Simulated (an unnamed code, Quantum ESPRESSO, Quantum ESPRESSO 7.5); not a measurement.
# 2H-TaS2, 1 layer in an electric field

How does 2H-TaS2, 1 layer respond to a gate-like field without added charge?

Program: Quantum ESPRESSO 7.5. Level of theory: plane-wave DFT, PBE, GBRV ultrasoft pseudopotentials (geometry and cross-check by the unnamed code with PAW datasets; geometry under PBE). Results are calculated unless marked as measured.

## (1) The structure

The cell holds 3 atoms: 2 S and 1 Ta. Its edges and angles: a = 3.340 Å, b = 3.340 Å, c = 20.488 Å, α = 90.0°, β = 90.0°, γ = 120.0°. It derives from TaS2. Vacuum lies along c.

This run has no spin polarisation although its electron count is odd. A spin-polarised state was not tried and may lie lower.

## (2) Relaxation with the unnamed code

The geometry comes first, from a plane-wave PAW code, so that the later runs on this slab share one structure.

input.yaml

```yaml
crystal:
  lattice:
    - [3.34, 0.0, 0.0]
    - [-1.67, 2.8925248486, 0.0]
    - [0.0, 0.0, 20.4879602444]
  atoms:
    - { symbol: S, position: [0.3333333333, 0.6666666667, 0.4148778062] }
    - { symbol: Ta, position: [0.0, 0.0, 0.5] }
    - { symbol: S, position: [0.3333333333, 0.6666666667, 0.5851221938] }
kpoints:
  mp_grid: { grid: [12, 12, 1] }
hamiltonian:
  xc: pbe
scf:
  occupations: { method: fermi_dirac, width: 0.05 }
  convergence: { dr2_threshold: 1.0e-08 }
efield:
  axis: 3
  dipole_correction: true
  ramp_position: 0.97
  ramp_width: 0.04
relax:
  f_tol: 0.01
  cell: { fix: [c, alpha, beta] }
output:
  write_potential: true
  write_density: true
  volumetric_format: npy
```

On the command line:

```bash
dft run input.yaml --threads 4 --pin off --max-ram 8192MiB --backend cpu --events-out ev --progress --plain --runs-dir out
```

Numbers of over 12 decimals in the logs are rounded to 6 here.

The log of the run:

```text
Warning: relax.cell: scf.convergence.dr2_threshold = 1e-8 eV is looser than the 3e-10 eV advised for a relaxation that steers and ends on the stress (1e-10 eV for each atom of the cell: 3). What an SCF threshold leaves in a stress goes as its square root, and in the free energy as the threshold itself, and one threshold admits the most on a small cell: [figures from the program's tests cut] Set scf.convergence.dr2_threshold to 3e-10 eV or tighter. The threshold is an SCF's pass mark: one that does not reach it within its budget of iterations ends unconverged, or closes short of it on a stop that the run arms, and scf.convergence.dr2_threshold's page says what that costs each kind of run
Engine: dft, x86_64-unknown-linux-gnu
Pseudopotentials: kind: paw
Pseudopotential: S, paw, valence charge 6, recommended cutoff 420 eV (normal), S.paw
Pseudopotential: Ta, paw, valence charge 13, recommended cutoff 420 eV (normal), Ta.paw
Functional definition: PBE
  parameter kappa = 0.804
  parameter beta = 0.066725
  exchange = pbe_x(kappa = kappa, mu = beta*pi^2/3)
  correlation = pbe_c(beta = beta)
Crystal: 3 atoms, lattice volume = 197.935 Å³
Basis set: ecut = 420 eV, 3885 PW (Γ), exchange–correlation on 48×48×288 points (8 copies of the dense FFT grid, shifted against one another)
Bands: 17, of which v1, the nominal top of the filled ones, is band 13 counted from 1 (12 counted from 0)
Symmetry: 6 space group operations
k-points: 19 of 144 (time reversal used)
Non-local potential: S, projectors of the file, l = 0: 2, l = 1: 2, l = 2: 2
Non-local potential: Ta, projectors of the file, l = 0: 3, l = 1: 2, l = 2: 2, l = 3: 1
PAW form: soft (Blöchl's): semilocal exchange-correlation on the pseudo side does not see the compensation charge
PAW one-centre angular grid: S, 110 points (default); XC on 64 Gauss nodes
PAW one-centre angular grid: Ta, 590 points (default); XC on 64 Gauss nodes
Initial density: superposition of atomic densities (neutral atoms: chi_scale 0, normalization atom), corrected by the library's trained network
Initial wavefunctions: pseudopotential atomic-orbital guess
Functional: x = pbe(κ = 0.804, μ = 0.219515), c = pbe(β = 0.066725)
SCF iter   1: F=—  HF=-11739.062645 eV  |F-HF|=—  |Δ(HF+E_count)|=         —  Δρ=2.47e-3  dr2=3.20e-2  ethr=1.77e-3  p=0.000 e·Å  D=1.05e-4 V/Å  ΔV_dip=-0.00 eV  dr2_dipole=9.24e-8  V_vac-E_F(+/−)=5.64/5.64 eV  ⟨swp⟩=8.9  Hψ=2080  notcnv=0
efield: sawtooth ramp at fractional position 0.9700 (set: `efield.ramp_position`, or a place that a band, a saddle search or an elastic batch's reference lends), width 0.0400; the density the first Hamiltonian is built on has a dipole p = 0.000 e·Å; the dipole correction subtracts the counter field D = 1.05e-4 V/Å, which shifts the + side's vacuum level by -0.00 eV against the − side's; the planar-averaged density in the ramp window peaks in size at 2.3e-5 e/Å³
preconditioner: auto → LDOS  [metal: Δε(μ)=0.075 eV  Ē_g=7.992 eV  σ=0.050 eV  W_gap=0.36  n_scr=12 (ndim 8)  ℏωp=10.9 eV  f_vac=0.656  D(μ)=2.67/eV (n_scr^D=10)  β→1.0]
SCF iter   2: F=—  HF=-11739.069008 eV  |F-HF|=—  |Δ(HF+E_count)|=   6.36e-3  Δρ=9.15e-4  dr2=1.41e-3  ethr=1.28e-4  p=-0.000 e·Å  D=-5.07e-5 V/Å  ΔV_dip=0.00 eV  dr2_dipole=1.32e-8  V_vac-E_F(+/−)=5.88/5.88 eV  ⟨swp⟩=2.2  Hψ=665  notcnv=0
SCF iter   3: F=—  HF=-11739.069197 eV  |F-HF|=—  |Δ(HF+E_count)|=   1.89e-4  Δρ=4.23e-4  dr2=1.14e-3  ethr=5.65e-6  p=0.000 e·Å  D=2.18e-6 V/Å  ΔV_dip=-0.00 eV  dr2_dipole=1.07e-10  V_vac-E_F(+/−)=5.85/5.85 eV  ⟨swp⟩=2.3  Hψ=520  notcnv=0
SCF iter   4: F=—  HF=-11739.069145 eV  |F-HF|=—  |Δ(HF+E_count)|=   5.15e-5  Δρ=1.36e-4  dr2=4.11e-5  ethr=4.56e-6  p=-0.000 e·Å  D=-6.24e-6 V/Å  ΔV_dip=0.00 eV  dr2_dipole=2.02e-9  V_vac-E_F(+/−)=5.87/5.87 eV  ⟨swp⟩=2.0  Hψ=434  notcnv=0
SCF iter   5: F=—  HF=-11739.069107 eV  |F-HF|=—  |Δ(HF+E_count)|=   3.83e-5  Δρ=4.87e-5  dr2=5.34e-6  ethr=1.64e-7  p=0.000 e·Å  D=2.21e-6 V/Å  ΔV_dip=-0.00 eV  dr2_dipole=3.49e-11  V_vac-E_F(+/−)=5.87/5.87 eV  ⟨swp⟩=2.4  Hψ=549  notcnv=0
SCF iter   6: F=—  HF=-11739.069095 eV  |F-HF|=—  |Δ(HF+E_count)|=   1.17e-5  Δρ=1.05e-5  dr2=1.25e-7  ethr=2.13e-8  p=0.000 e·Å  D=1.00e-6 V/Å  ΔV_dip=-0.00 eV  dr2_dipole=3.66e-12  V_vac-E_F(+/−)=5.87/5.87 eV  ⟨swp⟩=2.0  Hψ=479  notcnv=0
SCF iter   7: F=—  HF=-11739.069096 eV  |F-HF|=—  |Δ(HF+E_count)|=   6.47e-7  Δρ=2.89e-6  dr2=1.10e-8  ethr=4.99e-10  p=0.000 e·Å  D=1.40e-6 V/Å  ΔV_dip=-0.00 eV  dr2_dipole=4.63e-13  V_vac-E_F(+/−)=5.87/5.87 eV  ⟨swp⟩=2.6  Hψ=621  notcnv=0
SCF iter   8: F=-11739.069096 eV  HF=-11739.069096 eV  |F-HF|=1.83e-9  |Δ(HF+E_count)|=   6.90e-8  Δρ=4.29e-7  dr2=5.26e-10  ethr=4.00e-11  p=0.000 e·Å  D=8.81e-7 V/Å  ΔV_dip=-0.00 eV  dr2_dipole=5.99e-13  V_vac-E_F(+/−)=5.87/5.87 eV  ⟨swp⟩=9.1  Hψ=2071  notcnv=0
SCF 1 converged in 8 iterations: F = -11739.069096 eV  dr2 = 5.26e-10
  greatest PAW one-centre occupation: 0.999 electrons in one spin orbital (limit 2), on the Ta atom at site 1 (counted from 0), in its partial waves of l = 0
relax step   1: F+E_penalty+E_count = -11739.06909592 eV  Δ(F+E_penalty+E_count) = +0.000e0 eV  max|allowed force component| = 2.561e0 eV/Å  Δτ_max = 0.0000 Å  P = -3.661 GPa  Ω = 197.935 Å³  fix = [c, alpha, beta]  reactions: c -7.231 GPa  (8 SCF iters, accepted)
Crystal: 3 atoms, lattice volume = 197.345 Å³
Initial density: handed on by an earlier stage of this run
Initial wavefunctions: those handed on with the density
iter 1 solved again at ethr=1.00e-3 eV; its pass at ethr=3.10e-3 eV (dr2=2.51e-1 eV) is discarded
SCF iter   1: F=—  HF=-11739.619628 eV  |F-HF|=—  |Δ(HF+E_count)|=         —  Δρ=7.97e-3  dr2=3.05e-1  ethr=1.00e-3  p=0.000 e·Å  D=8.78e-7 V/Å  ΔV_dip=-0.00 eV  dr2_dipole=6.96e-12  V_vac-E_F(+/−)=6.13/6.13 eV  ⟨swp⟩=1.0  Hψ=2511  notcnv=0
efield: sawtooth ramp at fractional position 0.9700 (set: `efield.ramp_position`, or a place that a band, a saddle search or an elastic batch's reference lends), width 0.0400; the density the first Hamiltonian is built on has a dipole p = 0.000 e·Å; the dipole correction subtracts the counter field D = 8.78e-7 V/Å, which shifts the + side's vacuum level by -0.00 eV against the − side's; the planar-averaged density in the ramp window peaks in size at 2.8e-6 e/Å³
preconditioner: auto → LDOS  [metal: Δε(μ)=0.067 eV  Ē_g=8.589 eV  σ=0.050 eV  W_gap=0.32  n_scr=12 (ndim 8)  ℏωp=10.9 eV  f_vac=0.676  D(μ)=2.49/eV (n_scr^D=8)  β→1.0]
[...]
SCF iter   4: F=—  HF=-11739.565953 eV  |F-HF|=—  |Δ(HF+E_count)|=   5.66e-6  Δρ=4.94e-5  dr2=1.08e-5  ethr=4.25e-7  p=-0.000 e·Å  D=-6.26e-7 V/Å  ΔV_dip=0.00 eV  dr2_dipole=5.75e-11  V_vac-E_F(+/−)=5.92/5.92 eV  ⟨swp⟩=2.1  Hψ=447  notcnv=0
SCF iter   5: F=—  HF=-11739.566008 eV  |F-HF|=—  |Δ(HF+E_count)|=   5.50e-5  Δρ=1.05e-5  dr2=2.38e-7  ethr=4.32e-8  p=0.000 e·Å  D=9.01e-7 V/Å  ΔV_dip=-0.00 eV  dr2_dipole=1.98e-14  V_vac-E_F(+/−)=5.93/5.93 eV  ⟨swp⟩=2.4  Hψ=468  notcnv=0
SCF iter   6: F=—  HF=-11739.565990 eV  |F-HF|=—  |Δ(HF+E_count)|=   1.78e-5  Δρ=2.50e-6  dr2=1.06e-8  ethr=9.53e-10  p=0.000 e·Å  D=9.59e-7 V/Å  ΔV_dip=-0.00 eV  dr2_dipole=4.98e-13  V_vac-E_F(+/−)=5.93/5.93 eV  ⟨swp⟩=2.4  Hψ=559  notcnv=0
SCF iter   7: F=-11739.565991 eV  HF=-11739.565991 eV  |F-HF|=1.11e-8  |Δ(HF+E_count)|=   3.42e-8  Δρ=8.24e-7  dr2=1.18e-9  ethr=4.00e-11  p=0.000 e·Å  D=1.08e-6 V/Å  ΔV_dip=-0.00 eV  dr2_dipole=2.07e-14  V_vac-E_F(+/−)=5.93/5.93 eV  ⟨swp⟩=9.5  Hψ=2162  notcnv=0
SCF 3 converged in 7 iterations: F = -11739.565991 eV  dr2 = 1.18e-9
relax step   3: F+E_penalty+E_count = -11739.56599053 eV  Δ(F+E_penalty+E_count) = -4.385e-3 eV  max|allowed force component| = 6.654e-2 eV/Å  Δτ_max = 0.0171 Å  P = -0.133 GPa  Ω = 198.347 Å³  energy of the carried Pulay correction = -1.652e-5 eV  fix = [c, alpha, beta]  reactions: c -0.170 GPa  (7 SCF iters, accepted)
[...]
relax step   4: F+E_penalty+E_count = -11739.56631488 eV  Δ(F+E_penalty+E_count) = -3.243e-4 eV  max|allowed force component| = 2.003e-3 eV/Å  Δτ_max = 0.0029 Å  P = -0.002 GPa  Ω = 198.031 Å³  energy of the carried Pulay correction = -3.853e-6 eV  fix = [c, alpha, beta]  reactions: c -0.006 GPa  (5 SCF iters, accepted)
Initial wavefunctions: pseudopotential atomic-orbital guess (no wavefunctions were taken with the density)
iter 1 solved again at ethr=3.84e-7 eV; its pass at ethr=3.10e-3 eV (dr2=9.60e-5 eV) is discarded
SCF iter   1: F=—  HF=-11739.566209 eV  |F-HF|=—  |Δ(HF+E_count)|=         —  Δρ=1.04e-5  dr2=1.12e-8  ethr=3.84e-7  p=0.000 e·Å  D=1.08e-6 V/Å  ΔV_dip=-0.00 eV  dr2_dipole=8.81e-13  V_vac-E_F(+/−)=5.93/5.93 eV  ⟨swp⟩=4.1  Hψ=3361  notcnv=0
efield: sawtooth ramp at fractional position 0.9700 (set: `efield.ramp_position`, or a place that a band, a saddle search or an elastic batch's reference lends), width 0.0400; the density the first Hamiltonian is built on has a dipole p = 0.000 e·Å; the dipole correction subtracts the counter field D = 1.08e-6 V/Å, which shifts the + side's vacuum level by -0.00 eV against the − side's; the planar-averaged density in the ramp window peaks in size at 2.7e-6 e/Å³
eigensolver tolerance schedule: the retry pair's looser diagonalisation over-reported the residual by 8572.54 of it (diagonalisation noise at an unbounded share of the residual, at the tolerance the schedule requests for it); recorded, not acted on — ethr = c·dr2/N_el stays at c = 1.0e-1
preconditioner: auto → LDOS  [metal: Δε(μ)=0.076 eV  Ē_g=8.631 eV  σ=0.050 eV  W_gap=0.36  n_scr=12 (ndim 8)  ℏωp=10.9 eV  f_vac=0.671  D(μ)=2.35/eV (n_scr^D=8)  β→1.0]
SCF iter   2: F=—  HF=-11739.566318 eV  |F-HF|=—  |Δ(HF+E_count)|=   1.09e-4  Δρ=1.34e-6  dr2=4.47e-9  ethr=4.00e-11  p=0.000 e·Å  D=1.46e-6 V/Å  ΔV_dip=-0.00 eV  dr2_dipole=2.56e-12  V_vac-E_F(+/−)=5.93/5.93 eV  ⟨swp⟩=10.1  Hψ=3068  notcnv=0
SCF iter   3: F=-11739.566318 eV  HF=-11739.566318 eV  |F-HF|=2.96e-7  |Δ(HF+E_count)|=   2.90e-7  Δρ=5.38e-7  dr2=7.08e-10  ethr=1.79e-11  p=0.000 e·Å  D=1.01e-6 V/Å  ΔV_dip=-0.00 eV  dr2_dipole=8.17e-14  V_vac-E_F(+/−)=5.93/5.93 eV  ⟨swp⟩=6.9  Hψ=2123  notcnv=0
SCF 5 converged in 3 iterations: F = -11739.566318 eV  dr2 = 7.08e-10
relax step   5: F+E_penalty+E_count = -11739.56631821 eV  Δ(F+E_penalty+E_count) = -3.332e-6 eV  max|allowed force component| = 1.988e-3 eV/Å  Δτ_max = 0.0000 Å  P = -0.001 GPa  Ω = 198.031 Å³  fix = [c, alpha, beta]  reactions: c -0.005 GPa  stress off target by 1.22e-3 GPa on what of the cell is left free  SCF on the basis re-selected at this cell (its energy is not comparable with the rows above)  (3 SCF iters)
basis re-selected at this cell: Δ(F+E_penalty+E_count) = -3.332e-6 eV, ΔP = +0.001 GPa vs the last step (what re-selecting the basis moved, of the pressure what is left beyond the Pulay correction that the steps carried, after the strain that the cell walked since its last selection, with what the two solves' SCF thresholds leave and, on support functions, any second-order correction that the steps lacked; it is no m [...]
WARN: The input density's exchange-correlation potential varies sharply where the density is thin. Do not read a vacuum level from v_tot or v_xc, or from such a field of the output density. On a cell that repeats whose density bears no net charge and no dipole along the vacuum's axis use v_es (v_loc + v_h of the components); under efield.dipole_correction with no amplitude use v_es + v_field, which holds any external [...]
SCF converged after 3 iterations
Free energy (F): -11739.566318 eV
Harris-Foulkes:  -11739.566318 eV  (|F-HF|=2.96e-7)
Internal energy: -11739.546905 eV  (E = F + TS)
E sigma→0 (E₀):  -11739.556612 eV
Entropy (-TS):   -0.019413 eV (-6.471 meV/atom)
Fermi energy:    -1.363941 eV
Dipole field:    D = 0.000001 V/Å  (p = 0.000002 e·Å, saw-weighted, corrected)
Work function:   Φ+ = 5.9272 eV   Φ− = 5.9272 eV
Levels:          The Fermi level and band energies are counted from a zero that moves with the ramp; work functions are not
--- Per-component energies (eV) ---
  E_band       = -464.600431
  E_kinetic    = 579.231733
  E_local      = -13621.594077  (includes V_loc(G=0)·N_el)
  E_nonlocal   = 70.958141
  E_hartree    = 6504.371552
  E_xc         = -412.786927
  E_vxc        = -379.020829  (∫ρ·V_xc dr)
  E_paw        = -9597.137982  (= ΣΔE_a)
  E_vpaw       = -122.917232  (= ΣTr[D̂ρ^β])
  E_aug_tail   = 0.000156  (compensation charges beyond the density's cutoff)
  E_efield     = 0.000000  (sawtooth field / dipole correction)
  E_vefield    = -0.000007  (∫n·V_field dr)
  E_ewald      = 4737.410498
  E_smearing   = -0.019413  (= −TS)
  E_closure    = -0.000000  (closes the sum)
  Σ components = -11739.566318   (vs F -11739.566318, Δ=0.00e0)
--- Forces (eV/Å), atoms counted from 1 ---
  atom   1  S      0.00000000    -0.00000000     0.00198573
  atom   2  Ta    -0.00000000    -0.00000000     0.00000180
  atom   3  S      0.00000000    -0.00000000    -0.00198774
  max |Σ_I F_I| component: 2.11e-7 eV/Å
--- Stress (GPa, compression-positive) ---
        0.001224       0.000000      -0.000000
        0.000000       0.001224       0.000000
       -0.000000       0.000000      -0.005098
  P = ⅓ Tr σ = -0.0009 GPa (-0.009 kbar)
--- Band table (eV; the first three rows and the last of 19) ---
  k-point 0: bands = [... 9 lower, -2.8912, -2.6837, -2.6837, -0.3344, 1.8642, 1.8642, 1.9599, 1.9599]
  k-point 1: bands = [... 9 lower, -3.3088, -2.8392, -2.4652, -0.4362, 1.7973, 1.8111, 1.8973, 2.0712]
  k-point 2: bands = [... 9 lower, -3.4855, -3.2064, -2.4446, -0.7991, 1.6290, 1.7756, 1.8869, 2.5646]
  k-point 18: bands = [... 9 lower, -4.8265, -4.0794, -3.1183, -0.6894, 0.9680, 2.8775, 3.3316, 4.4227]
--- Relaxed structure (4 steps of the walk, 4 accepted, 1 SCFs on fresh bases) ---
  F+E_penalty+E_count = -11739.56631821 eV   max|allowed force component| = 1.988e-3 eV/Å   (the final SCF, on the basis selected at the relaxed cell)
  cell:  # Å, volume = 198.0308 Å³
    - [3.340810, 0.0, 0]
    - [-1.670405, 2.893226, 0]
    - [0, 0, 20.4879602444]
  atoms:
    - { symbol: S, position: [0.333333, 0.666667, 0.423702] }
    - { symbol: Ta, position: [0, -2.878356051741208e-17, 0.500000] }
    - { symbol: S, position: [0.333333, 0.666667, 0.576298] }
```

It took 12 s on 4 threads of Intel Xeon Platinum 8259CL at 2.50GHz (Skylake/Cascade Lake), shared host; peak memory 0.54 GiB; 32 s of CPU time.

Relaxation path:

```tsv
step	energy less that of the first step (eV)	largest force component (eV/Å)	pressure (GPa)	volume (Å³)
1	0.0000	2.5612	-3.66	197.93
2	-0.4925	0.2816	0.49	197.35
3	-0.4969	0.0665	-0.13	198.35
4	-0.4972	0.0020	0.00	198.03
5*	-0.4972	0.0020	0.00	198.03
```

Relaxation steps marked * repeat the geometry before them on a plane-wave basis chosen anew for their cell, so energy and pressure can jump there.

```tsv
cell as run	before	after	change
a (Å)	3.340	3.341	+0.0 %
b (Å)	3.340	3.341	+0.0 %
```

The atoms that moved most (Å, along periodic axes as changes of fractional coordinates times the final cell, across vacuum about the mean position):

```tsv
atom	dx	dy	dz	length
S1	0.000	0.000	0.181	0.181
S3	0.000	0.000	-0.181	0.181
```

Final coordinates:

```xyz
3
Lattice="3.3408 0.0000 0.0000 -1.6704 2.8932 0.0000 0.0000 0.0000 20.4880" Properties=species:S:1:pos:R:3
S     0.0000    1.9288    8.6808
Ta    0.0000    0.0000   10.2440
S     0.0000    1.9288   11.8072
```

Numbers from this step:

* free energy: -11739.5663 eV
* energy at zero smearing: -11739.5566 eV
* smearing term TS: 0.01941 eV
* Fermi energy: -1.364 eV
* symmetry operations: 6
* work function of the upper face: 5.927 eV
* work function of the lower face: 5.927 eV
* dipole along the normal: 1.53e-6 e·Å

(Continued in part 2 of 6.)

[Logs are printed without paths, hosts, clocks, repeated set-up lines and the standing remarks that a program may print on its own settings, such as how far it seeks lower states.]

[Hosts, paths, dates, database ids (printed as entryN), source tags and the programs' standing remarks are cut or masked in the printed files.]

[Maps of the electrostatic potential energy from the unnamed code leave out the sawtooth potential of an applied field or a dipole correction, so their vacuum need not be flat; planar profiles and work functions include it.]
